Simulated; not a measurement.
# Simulated STM of Pt(110)-(2x1)-Au surface alloy

Aim: Tersoff-Hamann images and vacuum spectra of Pt(110)-(2x1)-Au surface alloy.

Program: an electronic-structure code. Level of theory: plane-wave DFT, r2SCAN, built-in PAW, in the first sound run; inputs show where later runs differ. Results are calculated unless marked as measured.

## (1) Starting point

The cell holds 10 atoms: 9 Pt and 1 Au. Its edges and angles: a = 3.920 Å, b = 5.544 Å, c = 22.844 Å, α = 90.0°, β = 90.0°, γ = 90.0°. Vacuum lies along c.

## (2) Relaxation

The structure is relaxed first, because levels and dipoles at a surface follow the positions of the outer atoms.

File input.yaml:

```yaml
crystal:
  lattice:
    - [3.92, 0.0, 0.0]
    - [0.0, 5.5437171645, 0.0]
    - [0.0, 0.0, 22.8437171645]
  atoms:
    - { symbol: Pt, position: [0.0, 0.0, 0.3720935581] }
    - { symbol: Pt, position: [0.0, 0.5, 0.3720935581] }
    - { symbol: Pt, position: [0.5, 0.25, 0.4327636006] }
    - { symbol: Pt, position: [0.5, 0.75, 0.4327636006] }
    - { symbol: Pt, position: [0.0, 0.0, 0.4934336431] }
    - { symbol: Pt, position: [0.0, 0.5, 0.4934336431] }
    - { symbol: Pt, position: [0.5, 0.25, 0.5541036856] }
    - { symbol: Pt, position: [0.5, 0.75, 0.5541036856] }
    - { symbol: Pt, position: [0.0, 0.0, 0.6147737281] }
    - { symbol: Au, position: [0.0, 0.5, 0.6279064419] }
kpoints:
  mp_grid: { grid: [7, 5, 1] }
hamiltonian:
  xc: r2scan
scf:
  occupations: { method: fermi_dirac, width: 0.1 }
  convergence: { dr2_threshold: 1.0e-08 }
efield:
  axis: 3
  dipole_correction: true
  ramp_position: 0.97
  ramp_width: 0.06
relax:
  f_tol: 0.015
  max_steps: 90
  constraints: [{ sites: [0, 1, 2, 3] }]
output:
  write_potential: true
  write_density: true
  volumetric_format: npy
```

On the command line:

```
$ dft run input.yaml --threads 4 --pin off --max-ram 12288MiB --backend cpu --events-out ev --progress --plain --runs-dir out
```

Numbers of over 12 decimals in the logs are rounded to 6 here.

The log of the run:

```text
Engine: dft, aarch64-unknown-linux-gnu
Pseudopotentials: kind: paw
Pseudopotential: Pt, paw, valence charge 18, recommended cutoff 500 eV (meta_gga), Pt.paw
Pseudopotential: Au, paw, valence charge 19, recommended cutoff 500 eV (meta_gga), Au.paw
Functional definition: r2SCAN
  parameter k0 = 0.174
  parameter k1 = 0.065
  parameter a1 = 4.9479
  exchange = r2scan_x(k0 = k0, k1 = k1, a1 = a1)
  correlation = r2scan_c
Crystal: 10 atoms, lattice volume = 496.425 Å³
Basis set: ecut = 500 eV, 12621 PW (Γ), exchange–correlation on 120×180×720 points (64 copies of the dense FFT grid, shifted against one another)
Bands: 109, of which v1, the nominal top of the filled ones, is band 91 counted from 1 (90 counted from 0)
Symmetry: 4 space group operations
Space group: Pmm2 (ITA 25), of the structure as read, at distance tolerance 7.9e-5 Å
k-points: 12 of 35
Non-local potential: Pt, projectors of the file, l = 0: 3, l = 1: 2, l = 2: 2, l = 3: 1
Non-local potential: Au, projectors of the file, l = 0: 3, l = 1: 2, l = 2: 2, l = 3: 1
PAW form: soft (Blöchl's): semilocal exchange-correlation on the pseudo side does not see the compensation charge
PAW frozen core: Pt, regenerated for the run's functional (the file was generated under x = pbe(κ = 0.804, μ = 0.219515), c = pbe(β = 0.066725))
PAW frozen core: Au, regenerated for the run's functional (the file was generated under x = pbe(κ = 0.804, μ = 0.219515), c = pbe(β = 0.066725))
PAW one-centre angular grid: Pt, 590 points (default); XC on 160 Gauss nodes
PAW one-centre angular grid: Au, 590 points (default); XC on 160 Gauss nodes
Initial density: superposition of atomic densities (neutral atoms: chi_scale 0, normalization atom), corrected by the library's trained network
Initial wavefunctions: pseudopotential atomic-orbital guess
Functional: x = r2scan, c = r2scan; τ floored in thin density (d = 2e-4 eV/Å³)
SCF iter   1: F=—  HF=-125989.214815 eV  |F-HF|=—  |Δ(HF+E_count)|=         —  Δρ=1.01e-2  dr2=7.91e-1  dr2_τ=1.14e-1  ethr=1.77e-3  p=0.015 e·Å  D=5.52e-3 V/Å  ΔV_dip=-0.13 eV  dr2_dipole=7.05e-4  V_vac-E_F(+/−)=5.34/5.46 eV  ⟨swp⟩=7.2  Hψ=5556  notcnv=0  defer=28
efield: sawtooth ramp at fractional position 0.9700 (set: `efield.ramp_position`, or a place that a band, a saddle search or an elastic batch's reference lends), width 0.0600; the density the first Hamiltonian is built on has a dipole p = 0.015 e·Å; the dipole correction subtracts the counter field D = 5.52e-3 V/Å, which shifts the + side's vacuum level by -0.13 eV against the − side's; the planar-averaged density in the ramp window peaks in size at 8.9e-6 e/Å³
preconditioner: auto → LDOS  [metal: Δε(μ)=0.005 eV  Ē_g=7.392 eV  σ=0.100 eV  W_gap=0.01  n_scr=114 (ndim 8)  ℏωp=16.7 eV  f_vac=0.616  D(μ)=15.90/eV (n_scr^D=126)  β→1.0]
SCF iter   2: F=—  HF=-125989.308286 eV  |F-HF|=—  |Δ(HF+E_count)|=   9.35e-2  Δρ=8.04e-3  dr2=3.14e-1  dr2_τ=4.55e-2  ethr=4.37e-4  p=0.016 e·Å  D=5.95e-3 V/Å  ΔV_dip=-0.14 eV  dr2_dipole=1.84e-4  V_vac-E_F(+/−)=5.26/5.40 eV  ⟨swp⟩=3.4  Hψ=2999  notcnv=0  defer=78
SCF iter   3: F=—  HF=-125989.235530 eV  |F-HF|=—  |Δ(HF+E_count)|=   7.28e-2  Δρ=2.06e-3  dr2=9.05e-2  dr2_τ=3.04e-3  ethr=1.74e-4  p=0.013 e·Å  D=4.73e-3 V/Å  ΔV_dip=-0.11 eV  dr2_dipole=4.59e-4  V_vac-E_F(+/−)=5.29/5.40 eV  ⟨swp⟩=2.7  Hψ=2604  notcnv=0  defer=78
SCF iter   4: F=—  HF=-125989.231623 eV  |F-HF|=—  |Δ(HF+E_count)|=   3.91e-3  Δρ=1.24e-3  dr2=1.36e-2  dr2_τ=4.33e-4  ethr=5.00e-5  p=0.013 e·Å  D=4.59e-3 V/Å  ΔV_dip=-0.10 eV  dr2_dipole=1.10e-4  V_vac-E_F(+/−)=5.31/5.41 eV  ⟨swp⟩=2.1  Hψ=1795  notcnv=0  defer=75
SCF iter   5: F=—  HF=-125989.230154 eV  |F-HF|=—  |Δ(HF+E_count)|=   1.47e-3  Δρ=4.72e-4  dr2=3.06e-3  dr2_τ=6.14e-5  ethr=7.51e-6  p=0.013 e·Å  D=4.59e-3 V/Å  ΔV_dip=-0.10 eV  dr2_dipole=5.51e-5  V_vac-E_F(+/−)=5.29/5.39 eV  ⟨swp⟩=2.0  Hψ=1847  notcnv=0  defer=75
SCF iter   6: F=—  HF=-125989.230128 eV  |F-HF|=—  |Δ(HF+E_count)|=   2.60e-5  Δρ=1.84e-4  dr2=3.46e-4  dr2_τ=8.22e-6  ethr=1.69e-6  p=0.013 e·Å  D=4.62e-3 V/Å  ΔV_dip=-0.11 eV  dr2_dipole=8.80e-6  V_vac-E_F(+/−)=5.29/5.39 eV  ⟨swp⟩=1.4  Hψ=1241  notcnv=0  defer=75
SCF iter   7: F=—  HF=-125989.230136 eV  |F-HF|=—  |Δ(HF+E_count)|=   8.11e-6  Δρ=7.72e-5  dr2=5.72e-5  dr2_τ=2.09e-6  ethr=1.91e-7  p=0.013 e·Å  D=4.64e-3 V/Å  ΔV_dip=-0.11 eV  dr2_dipole=1.44e-7  V_vac-E_F(+/−)=5.29/5.39 eV  ⟨swp⟩=2.0  Hψ=1762  notcnv=0  defer=75
SCF iter   8: F=—  HF=-125989.230172 eV  |F-HF|=—  |Δ(HF+E_count)|=   3.55e-5  Δρ=3.41e-5  dr2=1.31e-5  dr2_τ=3.45e-7  ethr=3.16e-8  p=0.013 e·Å  D=4.66e-3 V/Å  ΔV_dip=-0.11 eV  dr2_dipole=1.65e-7  V_vac-E_F(+/−)=5.29/5.39 eV  ⟨swp⟩=2.2  Hψ=1766  notcnv=0  defer=75
SCF iter   9: F=—  HF=-125989.229874 eV  |F-HF|=—  |Δ(HF+E_count)|=   2.98e-4  Δρ=1.78e-5  dr2=3.41e-6  dr2_τ=1.22e-7  ethr=7.26e-9  p=0.013 e·Å  D=4.64e-3 V/Å  ΔV_dip=-0.11 eV  dr2_dipole=6.74e-8  V_vac-E_F(+/−)=5.29/5.39 eV  ⟨swp⟩=2.0  Hψ=1862  notcnv=0  defer=75
SCF iter  10: F=—  HF=-125989.229874 eV  |F-HF|=—  |Δ(HF+E_count)|=   1.95e-7  Δρ=8.64e-6  dr2=7.98e-7  dr2_τ=1.96e-8  ethr=1.88e-9  p=0.013 e·Å  D=4.65e-3 V/Å  ΔV_dip=-0.11 eV  dr2_dipole=3.20e-8  V_vac-E_F(+/−)=5.29/5.39 eV  ⟨swp⟩=2.0  Hψ=1850  notcnv=0  defer=75
SCF iter  11: F=—  HF=-125989.229874 eV  |F-HF|=—  |Δ(HF+E_count)|=  8.44e-10  Δρ=2.56e-6  dr2=8.16e-8  dr2_τ=5.32e-9  ethr=4.41e-10  p=0.013 e·Å  D=4.65e-3 V/Å  ΔV_dip=-0.11 eV  dr2_dipole=3.25e-12  V_vac-E_F(+/−)=5.29/5.39 eV  ⟨swp⟩=2.0  Hψ=1846  notcnv=0  defer=75
SCF iter  12: F=—  HF=-125989.229874 eV  |F-HF|=—  |Δ(HF+E_count)|=   3.57e-9  Δρ=1.34e-6  dr2=1.49e-8  dr2_τ=6.68e-10  ethr=4.51e-11  p=0.013 e·Å  D=4.65e-3 V/Å  ΔV_dip=-0.11 eV  dr2_dipole=1.09e-10  V_vac-E_F(+/−)=5.29/5.39 eV  ⟨swp⟩=2.0  Hψ=1849  notcnv=0  defer=75
SCF iter  13: F=-125989.229874 eV  HF=-125989.229874 eV  |F-HF|=8.00e-10  |Δ(HF+E_count)|=   6.46e-9  Δρ=5.05e-7  dr2=2.94e-9  dr2_τ=1.09e-10  ethr=5.52e-12  p=0.013 e·Å  D=4.65e-3 V/Å  ΔV_dip=-0.11 eV  dr2_dipole=8.72e-11  V_vac-E_F(+/−)=5.29/5.39 eV  ⟨swp⟩=9.2  Hψ=8387  notcnv=0
SCF 1 converged in 13 iterations: F = -125989.229874 eV  dr2 = 2.94e-9
  greatest PAW one-centre occupation: 1.003 electrons in one spin orbital (limit 2), on the Au atom at site 9 (counted from 0), in its partial waves of l = 0
relax step   1: F+E_penalty+E_count = -125989.22987372 eV  Δ(F+E_penalty+E_count) = +0.000e0 eV  max|allowed force component| = 1.074e0 eV/Å  Δτ_max = 0.0000 Å  (13 SCF iters, accepted)
Initial density: handed on by an earlier stage of this run
Initial wavefunctions: those handed on with the density
[...]
SCF 4 converged in 10 iterations: F = -125989.447667 eV  dr2 = 1.95e-9
relax step   4: F+E_penalty+E_count = -125989.44766710 eV  Δ(F+E_penalty+E_count) = -1.011e-3 eV  max|allowed force component| = 1.077e-2 eV/Å  Δτ_max = 0.0119 Å  (10 SCF iters, accepted)
NSCF: frozen V_eff on 12 k-points
the band table was solved once a step of the walk had ended and its energy, with any forces and stress, was formed, with the checks that follow a solve (7026 applications of the Hamiltonian). They found nothing against the state; the energy, forces and stress were not computed again (output.eigenvalues in the input reference)
iter 1 solved again at ethr=1.12e-12 eV; its pass at ethr=3.10e-3 eV (dr2=2.02e-9 eV) is discarded
SCF iter   1: F=—  HF=-125989.447667 eV  |F-HF|=—  |Δ(HF+E_count)|=         —  Δρ=4.32e-7  dr2=1.95e-9  dr2_τ=5.08e-11  ethr=1.12e-12  p=0.011 e·Å  D=3.91e-3 V/Å  ΔV_dip=-0.09 eV  dr2_dipole=8.92e-12  V_vac-E_F(+/−)=5.26/5.35 eV  ⟨swp⟩=1.8  Hψ=4789  notcnv=0
efield: sawtooth ramp at fractional position 0.9700 (kept from the solve that this one continues, or follows in the run), width 0.0600; the density the first Hamiltonian is built on has a dipole p = 0.011 e·Å; the dipole correction subtracts the counter field D = 3.91e-3 V/Å, which shifts the + side's vacuum level by -0.09 eV against the − side's; the planar-averaged density in the ramp window peaks in size at 8.8e-6 e/Å³
preconditioner: auto → LDOS  [metal: Δε(μ)=0.007 eV  Ē_g=7.371 eV  σ=0.100 eV  W_gap=0.02  n_scr=114 (ndim 8)  ℏωp=16.7 eV  f_vac=0.620  D(μ)=15.96/eV (n_scr^D=126)  β→1.0]
iter 2 met the thresholds in force, and the SCF goes on: an eigenvalue changes by 4.55 meV, over its tolerance of 3.16 meV (output.eigenvalues, Limitations)
SCF iter   2: F=-125989.447667 eV  HF=-125989.447667 eV  |F-HF|=2.91e-11  |Δ(HF+E_count)|=   3.67e-9  Δρ=2.62e-7  dr2=8.59e-10  dr2_τ=3.36e-11  ethr=1.08e-12  p=0.011 e·Å  D=3.91e-3 V/Å  ΔV_dip=-0.09 eV  dr2_dipole=5.85e-13  V_vac-E_F(+/−)=5.26/5.35 eV  ⟨swp⟩=8.5  Hψ=7633  notcnv=0
iter 3 met the thresholds in force, and the SCF goes on: an eigenvalue changes by 3.95 meV, over its tolerance of 3.16 meV (output.eigenvalues, Limitations)
SCF iter   3: F=-125989.447667 eV  HF=-125989.447667 eV  |F-HF|=4.95e-10  |Δ(HF+E_count)|=  3.78e-10  Δρ=1.57e-7  dr2=3.45e-10  dr2_τ=1.03e-11  ethr=1.00e-12  p=0.011 e·Å  D=3.91e-3 V/Å  ΔV_dip=-0.09 eV  dr2_dipole=1.28e-12  V_vac-E_F(+/−)=5.26/5.35 eV  ⟨swp⟩=6.1  Hψ=7635  notcnv=0
Mixer restart at iter 3: flushing history
SCF iter   4: F=-125989.447667 eV  HF=-125989.447667 eV  |F-HF|=1.02e-7  |Δ(HF+E_count)|=   3.97e-9  Δρ=1.70e-6  dr2=8.64e-8  dr2_τ=1.93e-9  ethr=1.00e-12  p=0.011 e·Å  D=3.91e-3 V/Å  ΔV_dip=-0.09 eV  dr2_dipole=1.76e-8  V_vac-E_F(+/−)=5.26/5.35 eV  ⟨swp⟩=2.4  Hψ=1999  notcnv=0  κ⁻¹=1.0e0(r=1)
SCF iter   5: F=-125989.447667 eV  HF=-125989.447667 eV  |F-HF|=2.31e-7  |Δ(HF+E_count)|=  1.31e-10  Δρ=1.80e-6  dr2=1.77e-7  dr2_τ=2.19e-9  ethr=1.00e-12  p=0.011 e·Å  D=3.91e-3 V/Å  ΔV_dip=-0.09 eV  dr2_dipole=5.69e-8  V_vac-E_F(+/−)=5.26/5.35 eV  ⟨swp⟩=2.0  Hψ=1832  notcnv=0  κ⁻¹=3.8e-2(r=2)
SCF iter   6: F=-125989.447667 eV  HF=-125989.447667 eV  |F-HF|=2.79e-9  |Δ(HF+E_count)|=   3.45e-9  Δρ=3.84e-7  dr2=2.74e-9  dr2_τ=1.02e-10  ethr=1.00e-12  p=0.011 e·Å  D=3.91e-3 V/Å  ΔV_dip=-0.09 eV  dr2_dipole=1.00e-10  V_vac-E_F(+/−)=5.26/5.35 eV  ⟨swp⟩=7.9  Hψ=8320  notcnv=0
SCF 5 converged in 6 iterations: F = -125989.447667 eV  dr2 = 2.74e-9
NSCF: frozen V_eff on 12 k-points
the band table was solved once a step of the walk had ended and its energy, with any forces and stress, was formed, with the checks that follow a solve (5576 applications of the Hamiltonian). They found nothing against the state; the energy, forces and stress were not computed again (output.eigenvalues in the input reference)
WARN: The output density's exchange-correlation potential varies sharply where the density is thin. Do not read a vacuum level from v_tot or v_xc, or from such a field of the output density. On a cell that repeats whose density bears no net charge and no dipole along the vacuum's axis use v_es (v_loc + v_h of the components); under efield.dipole_correction with no amplitude use v_es + v_field, which holds any externa [...]
SCF converged after 6 iterations
an eigenvalue changed by more than its tolerance at an iteration that met the thresholds in force, so the SCF went on 2 times, its first undamped step at iteration 3: the last check found none over its tolerance
Free energy (F): -125989.447667 eV
Harris-Foulkes:  -125989.447667 eV  (|F-HF|=2.79e-9)
Internal energy: -125988.937587 eV  (E = F + TS)
E sigma→0 (E₀):  -125989.192627 eV
Entropy (-TS):   -0.510080 eV (-51.008 meV/atom)
Fermi energy:    3.275846 eV
Dipole field:    D = 0.003900 V/Å  (p = 0.010700 e·Å, saw-weighted, corrected)
Work function:   Φ+ = 5.2626 eV   Φ− = 5.3517 eV
Levels:          The Fermi level and band energies are counted from a zero that moves with the ramp; work functions are not
--- Per-component energies (eV) ---
  E_band       = -4995.766375
  E_kinetic    = 6337.378557
  E_local      = -264894.433322  (includes V_loc(G=0)·N_el)
  E_nonlocal   = 1900.108582
  E_hartree    = 128917.665098
  E_xc         = -2459.245826
  E_vxc        = -3331.672503  (∫ρ·V_xc dr)
  E_paw        = -95052.464696  (= ΣΔE_a)
  E_vpaw       = -3058.228458  (= ΣTr[D̂ρ^β])
  E_aug_tail   = 0.002072  (compensation charges beyond the density's cutoff)
  E_vtau       = 215.691710  (kinetic-family band-sum trace: ∫τ·v_τ [+ j·A + Jᵃ·Aᵃ] dr)
  E_efield     = 0.000021  (sawtooth field / dipole correction)
  E_vefield    = 0.068598  (∫n·V_field dr)
  E_ewald      = 99264.311701
  E_core_change = -2.259774  (= ΣΔE_core)
  E_smearing   = -0.510080  (= −TS)
  E_closure    = -0.000000  (closes the sum)
  Σ components = -125989.447667   (vs F -125989.447667, Δ=0.00e0)
--- Forces (eV/Å), atoms counted from 1 ---
  atom   1  Pt    -0.00000000    -0.00000000     0.90246949
  atom   2  Pt    -0.00000000     0.00000000     0.75781233
  atom   3  Pt     0.00000000     0.20197971    -0.83535428
  atom   4  Pt     0.00000000    -0.20197971    -0.83535428
  atom   5  Pt    -0.00000000    -0.00000000     0.00108268
  atom   6  Pt    -0.00000000     0.00000000     0.01074908
  atom   7  Pt    -0.00000000    -0.00747207     0.00025991
  atom   8  Pt     0.00000000     0.00747207     0.00025991
  atom   9  Pt     0.00000000     0.00000000    -0.00469386
  atom  10  Au    -0.00000000     0.00000000     0.00278301
  max |Σ_I F_I| component: 1.40e-5 eV/Å
--- Band table (eV; the first three rows and the last of 12) ---
  k-point 0: bands = [... 87 lower, 3.1228, 3.1877, 3.4292, 3.4450, 3.6199, 3.9144, 5.0581, 5.3974, ... 14 higher]
  k-point 1: bands = [... 87 lower, 3.0331, 3.2698, 3.3002, 3.3526, 3.5379, 3.6275, 3.8167, 3.8353, ... 14 higher]
  k-point 2: bands = [... 87 lower, 2.7046, 2.7954, 2.8962, 3.2199, 3.4511, 3.5080, 3.5663, 3.8925, ... 14 higher]
  k-point 11: bands = [... 87 lower, 2.6295, 2.7294, 2.8221, 3.0647, 3.1977, 3.9511, 4.1504, 4.7750, ... 14 higher]
--- Relaxed structure (4 steps of the walk, 4 accepted, 0 SCFs on fresh bases) ---
  F+E_penalty+E_count = -125989.44766710 eV   max|allowed force component| = 1.077e-2 eV/Å
  atoms:
    - { symbol: Pt, position: [0.0, 0.0, 0.372094] }
    - { symbol: Pt, position: [0.0, 0.500000, 0.372094] }
    - { symbol: Pt, position: [0.5, 0.250000, 0.432764] }
    - { symbol: Pt, position: [0.5, 0.75, 0.432764] }
    - { symbol: Pt, position: [2.6020367705497365e-19, 0, 0.492629] }
    - { symbol: Pt, position: [-8.204602262440009e-19, 0.500000, 0.495970] }
    - { symbol: Pt, position: [0.5, 0.251497, 0.558968] }
    - { symbol: Pt, position: [0.5, 0.748503, 0.558968] }
    - { symbol: Pt, position: [1.1553410357878617e-18, 0, 0.611202] }
    - { symbol: Au, position: [1.597906608572145e-18, 0.500000, 0.622967] }
```

Elapsed: 3.4 min, on 4 threads of Arm Neoverse V2, shared host; peak memory 2.7 GiB; 13 min of CPU time.

The steps of the relaxation:

```csv
step,energy less that of the first step (eV),largest force component (eV/Å)
1,0.0000,1.0745
2,-0.1038,0.8964
3,-0.2168,0.1046
4,-0.2178,0.0108
```

Forces are held to the 4 operations that the run works with; a distortion that breaks them can't arise in this run.

The atoms that moved most (Å):

```csv
atom,dx,dy,dz,length
Au10,0.000,0.000,-0.113,0.113
Pt8,0.000,-0.008,0.111,0.111
Pt7,0.000,0.008,0.111,0.111
Pt9,0.000,0.000,-0.082,0.082
Pt6,0.000,0.000,0.058,0.058
Pt5,0.000,0.000,-0.018,0.018
```

Numbers from this step:

```
energy at zero smearing        : -125989.1926 eV
work function, upper face      : 5.263 eV
work function, lower face      : 5.352 eV
dipole along the normal        : 0.01070 e·Å
step between the vacuum levels : -0.08909 eV
```

The relaxation took 4 steps and lowered the energy by 0.22 eV; the largest force on the free atoms ends at 0.011 eV/Å.

The work function of the upper face is 5.26 eV.

[end of part 1 of 3]

[Logs are printed without paths, hosts, clocks, repeated set-up lines and the standing remarks that a program may print on its own settings, such as how far it seeks lower states.]

[Hosts, paths, dates, database ids (printed as entryN), source tags and the programs' standing remarks are cut or masked in the printed files.]
